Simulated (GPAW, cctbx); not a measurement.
## Bonding in ZrSc2Be2 as X-rays see it

Question: by how much does bonding change the X-ray structure factors of ZrSc2Be2, how firmly does DFT give the change, and what does a routine refinement make of it?

The start was made by putting kin elements into a known structure type; the compound need not exist, or be stable, in this form. All numbers below are calculated.

**1. Find the equilibrium geometry**

The density hangs on the geometry, so cell and atoms are relaxed first, with the symmetry held. The cutoff is set higher than for the density because stress converges slowly with plane waves.

Settings: GPAW 26.7.0, PBE, 570 eV, 5×5×5 k-points, Fermi–Dirac width 0.1 eV, BFGS to 0.03 eV/Å.

```text
cell
1.0
    -3.876000000    0.000000000    0.000000000
    -1.938000000   -2.590500000    3.987000000
    -1.938000000    2.590500000    3.987000000
Zr Sc Be
1 2 2
Direct
0.000000000 0.000000000 0.000000000
0.803500000 0.696500000 0.696500000
0.196500000 0.303500000 0.303500000
0.500000000 0.709800000 0.290200000
0.500000000 0.290200000 0.709800000
```

```console
$ OMP_NUM_THREADS=1 mpirun -n 4 gpaw python run.py > gpaw.log
```

```text
BFGS:    0      -23.424292        1.540549
BFGS:    1      -23.499259        1.439869
BFGS:    2      -23.814322        0.797072
BFGS:    3      -23.866640        0.458717
...
BFGS:   21      -23.945701        0.055879
BFGS:   22      -23.946353        0.041572
BFGS:   23      -23.946798        0.019322
cell  4.0183 5.2506 5.2506  66.31 67.50 67.50
volume 90.229 A^3, largest force 0.020 eV/A, largest stress 0.15 GPa
```

The cell moved far, while the k-mesh and basis were chosen for the start, so the final shape may be somewhat biased.

After 23 steps the volume has changed by +12.7 % and the energy by -0.523 eV; the largest stress left is 0.15 GPa. It took 8.5 min on 4 cores of Arm Neoverse N1 (shared host), peak memory 1.2 GiB.

Relaxed structure: Immm (no. 71), a = 4.0183 Å, b = 5.7432 Å, c = 7.8196 Å, α = 90.00°, β = 90.00°, γ = 90.00°.

```
atom  mult.    x       y       z
 Zr1      2    0       0       0
 Sc1      4    0     1/2  0.1960
 Be1      4  1/2  0.3073       0
```

**2. The all-electron density**

X-rays see the whole electron density, so the PAW density is rebuilt with its core regions. Subtracting spherical free atoms from the same code cancels the cores and leaves the deformation density Δρ, the part due to bonding.

Settings: PBE, 450 eV, 7×7×7 k-points, Fermi–Dirac width 0.1 eV; primitive cell of 5 atoms.

```console
$ OMP_NUM_THREADS=1 mpirun -n 4 gpaw python run.py > gpaw.log
```

```text
|iter:   1|       0s |  -25.443908 | +0.38 |       |
|iter:   2|       3s |  -24.959004 | -0.73 | -1.03 |
|iter:   3|       7s |  -23.821260 | -0.12 | -1.09 |
...
|iter:  10|      33s |  -23.801682c| -6.18 | -4.45c|
|iter:  11|      37s |  -23.801681c| -6.89 | -4.88c|
|iter:  12|      39s |  -23.801681c| -7.55c| -5.48c|
```

```text
gpts.py:43: UserWarning: Initial realspace grid (20,27,27) inconsistent with symmetries.
gpts.py:43: UserWarning: Initial realspace grid (20,27,27) inconsistent with symmetries.
gpts.py:43: UserWarning: Initial realspace grid (20,27,27) inconsistent with symmetries.
gpts.py:43: UserWarning: Initial realspace grid (20,27,27) inconsistent with symmetries.
gpts.py:70: UserWarning: Using symmetrized grid: (27,27,27).
gpts.py:70: UserWarning: Using symmetrized grid: (27,27,27).
gpts.py:70: UserWarning: Using symmetrized grid: (27,27,27).
gpts.py:70: UserWarning: Using symmetrized grid: (27,27,27).
grid (54, 54, 54)  electrons 90.000  moved by bonding 0.719 e
deformation density beyond 0.5 A of the nuclei: max 0.065, min -0.090 e/A^3
atom        x       y       z   Voronoi charge  moment
Zr1    0.0000  0.0000  0.0000      0.130       0.00
Sc2    0.8040  0.6960  0.6960      0.179       0.00
Sc3    0.1960  0.3040  0.3040      0.179       0.00
Be4    0.5000  0.6927  0.3073     -0.244       0.00
Be5    0.5000  0.3073  0.6927     -0.244       0.00
mean inner potential of superposed free atoms 18.671 V
total magnetic moment 0.000 muB
```

Deformation density in a plane through the shortest contact of the Be atom at the origin, in 0.01 e/Å³ (clipped at ±99); x from -1.6 to 3.8 Å, y from 2.4 down to -2.4 Å:

```text
  .   2   0   2   3   3   2   0   0   2   3   3   2   0   2   .
  .  -3  -1   1   3   3   1  -1  -1   1   3   3   1  -1  -3   .
  .   2   0   2   3   3   2   0   0   2   3   3   2   0   2   .
 -2   0   1   3   4   4   3   3   3   3   4   4   3   1   0  -2
 -2   0   2   3   3   3   3   4   4   3   3   3   3   2   0  -2
  2   2   2   2   .   .   3   4   4   3   .   .   2   2   2   2
  3   3   2   4   .   .   3   3   3   3   .   .   4   2   3   3
  2   2   2   2   .   .   3   4   4   3   .   .   2   2   2   2
 -2   0   2   3   3   3   3   4   4   3   3   3   3   2   0  -2
 -2   0   1   3   4   4   3   3   3   3   4   4   3   1   0  -2
  .   2   0   2   3   3   2   0   0   2   3   3   2   0   2   .
  .  -3  -1   1   3   3   1  -1  -1   1   3   3   1  -1  -3   .
  .   2   0   2   3   3   2   0   0   2   3   3   2   0   2   .
```

Atoms in or within 0.15 Å of the plane: Be (0.0, 0.0), Be (2.2, 0.0) Å. Dots mark points within about 0.45 Å of a nucleus; large values next to them are atomic features.

Be gains most (-0.24 e) and Sc loses most (+0.18 e); Be is the most electronegative element, but the order of the others doesn't follow electronegativity. Along the shortest contact from the Be atom at the map's origin, Be–Be at 2.21 Å, Δρ is +0.04 e/Å³ at the midpoint; the highest value on the line, +0.04, lies at the edge of the range, 0.5 Å from Be, and is an atomic rather than a bond feature: little piles up between the atoms. At the midpoints of other shortest contacts it is +0.02 (Zr–Be, 2.67 Å), +0.01 (Sc–Be, 2.76 Å), -0.02 (Sc–Sc, 3.06 Å) and -0.02 (Zr–Sc, 3.11 Å) e/Å³. Point values carry grid noise of about 0.01 e/Å³. The run needed 12 iterations, 54 s.

**3. Structure factors**

The Fourier components of Δρ, added to those of the free atoms, give the static X-ray structure factors; the Mott–Bethe relation turns them into the Fourier components V of the potential that fast electrons feel.

```text
static structure factors of the conventional cell: F in electrons, V (Mott-Bethe) in volts
   h  k  l      d  |F| table  |F| free   |F| DFT   change   |V| free  |V| DFT  change %
   0  1  1  4.6289    43.631    43.634    43.427   -0.207     1.505    1.617      7.5
   0  0  2  3.9098    26.481    26.608    27.790    1.182     1.559    1.100    -29.4
   1  0  1  3.5740    80.809    80.783    80.228   -0.554     3.628    3.808      5.0
   1  1  0  3.2924     4.376     4.497     4.482   -0.016     0.788    0.784     -0.5
   0  2  0  2.8716   121.979   121.818   121.023   -0.795     6.315    6.481      2.6
   1  1  2  2.5184   113.033   112.902   112.597   -0.305     6.139    6.188      0.8
   0  1  3  2.3735   109.447   109.271   108.800   -0.471     5.236    5.304      1.3
   0  2  2  2.3144     9.688     9.692     9.626   -0.067     0.966    0.957     -0.9
   1  2  1  2.2386    85.737    85.649    85.391   -0.258     4.372    4.405      0.8
   1  0  3  2.1868     3.793     3.792     3.965    0.173     1.371    1.393      1.5
   2  0  0  2.0091   120.804   120.674   120.352   -0.322     6.083    6.116      0.5
   0  0  4  1.9549    76.562    76.495    76.785    0.290     3.618    3.590     -0.8
   0  3  1  1.8595    45.367    45.337    45.215   -0.122     1.827    1.838      0.6
   2  1  1  1.8430    36.533    36.515    36.667    0.152     0.853    0.840     -1.5
```

The largest X-ray change is +1.18 e on 002, 4.4 % of |F|. For electrons V goes as (Z − F)/g², so a change of F counts against Z − F, which is small at low angle and wherever the atoms' terms cancel: |V| of 002 moves by -29.4 % (1.56 to 1.10 V) against +4.4 % in |F|. The last three rows change by 0.29 e or less, against 1.18 e at the top: the effect is concentrated at low angle. The tabulated Hartree–Fock atoms differ from the free DFT atoms by up to 0.18 e, so the choice of reference atom matters too.

**4. Convergence**

Cutoff and k-mesh: one is changed at a time, to find what the result needs.

```
         run  ΔF 002 (e)  ΔF 020 (e)  ΔF 101 (e)  q(Be) (e)  moved (e)     time
450 eV 7×7×7      +1.182      -0.795      -0.554     -0.244      0.719     54 s
250 eV 7×7×7      +1.179      -0.811      -0.561     -0.244      0.710     19 s
350 eV 7×7×7      +1.183      -0.799      -0.555     -0.244      0.716     36 s
750 eV 7×7×7      +1.182      -0.796      -0.556     -0.244      0.721  1.8 min
450 eV 2×2×2      +1.026      -0.775      -0.548     -0.243      0.699     15 s
450 eV 4×4×4      +1.186      -0.783      -0.546     -0.243      0.719     25 s
```

Within 0.02 e of the base on all three: 250 eV 7×7×7, 450 eV 4×4×4, 350 eV 7×7×7 and 750 eV 7×7×7; the cheapest takes 0.36 of the base's time. The largest error, 0.156 e, comes with 450 eV 2×2×2. Times are from shared hosts.

**5. What a spherical-atom refinement makes of it**

Routine crystallography fits spherical atoms. To see the bias, intensities are simulated from tabulated atoms plus the DFT change ΔF, so that bonding alone can misfit (3044 reflections of the full sphere, merged to the counts below, to 0.5 Å, 1 % proportional noise plus counting noise, assumed isotropic U as listed, Δρ smeared by the mean U) and refined with cctbx over different ranges.

| range | data | R1 | GooF | U Zr1 (true 0.0053) | U Sc1 (true 0.0066) | U Be1 (true 0.0098) | largest shift (Å) | Δρ max, min (e/Å³) |
| --- | --- | --- | --- | --- | --- | --- | --- | --- |
| all data | 461 | 0.0040 | 1.06 | 0.0053 | 0.0066 | 0.0102 | 0.0001 | 0.22, -0.17 |
| low resolution, d > 0.84 | 112 | 0.0037 | 1.30 | 0.0053 | 0.0066 | 0.0102 | 0.0003 | 0.13, -0.09 |
| high order, d < 0.75 | 314 | 0.0043 | 0.98 | 0.0053 | 0.0066 | 0.0102 | 0.0005 | 0.12, -0.13 |
| occupancies free, d > 0.7 | 179 | 0.0034 | 1.15 | 0.0053 | 0.0066 | 0.0108 | 0.0003 | 0.16, -0.11 |

With all data GooF is 1.06, so at this noise the bonding hardly shows; the top residual peak lies 1.11 Å from Be and 1.11 Å from Be, between them. No U is off by more than 3 s.u. at low resolution. With Zr1 held at 1 and the scale free, the other occupancies refine to Sc1 1.000(0.001) and Be1 1.017(0.008), within three s.u. of full.

**6. Answer**

Bonding moves 0.72 e in the primitive cell of ZrSc2Be2 and changes the structure factors of the conventional cell in the table above by at most 1.18 e (002, 4.4 %), and among reflections above 2 % of the strongest by up to 4.6 % (103). The shortest bond, Be–Be, has Δρ = +0.04 e/Å³ at its midpoint. Within 0.02 e of the base on all three: 250 eV 7×7×7, 450 eV 4×4×4, 350 eV 7×7×7 and 750 eV 7×7×7; the cheapest takes 0.36 of the base's time. The largest error, 0.156 e, comes with 450 eV 2×2×2. With all data GooF is 1.06, so at this noise the bonding hardly shows. Limits: static density, frozen cores, no spin–orbit coupling.

[Outputs are excerpts: Python notices, other lines and further rows are left out; steps that failed or that the build refused (PBEsol, TPSS) are not shown.]

[Logs are printed without paths, hosts, clocks, repeated set-up lines and the standing remarks that a program may print on its own settings, such as how far it seeks lower states.]
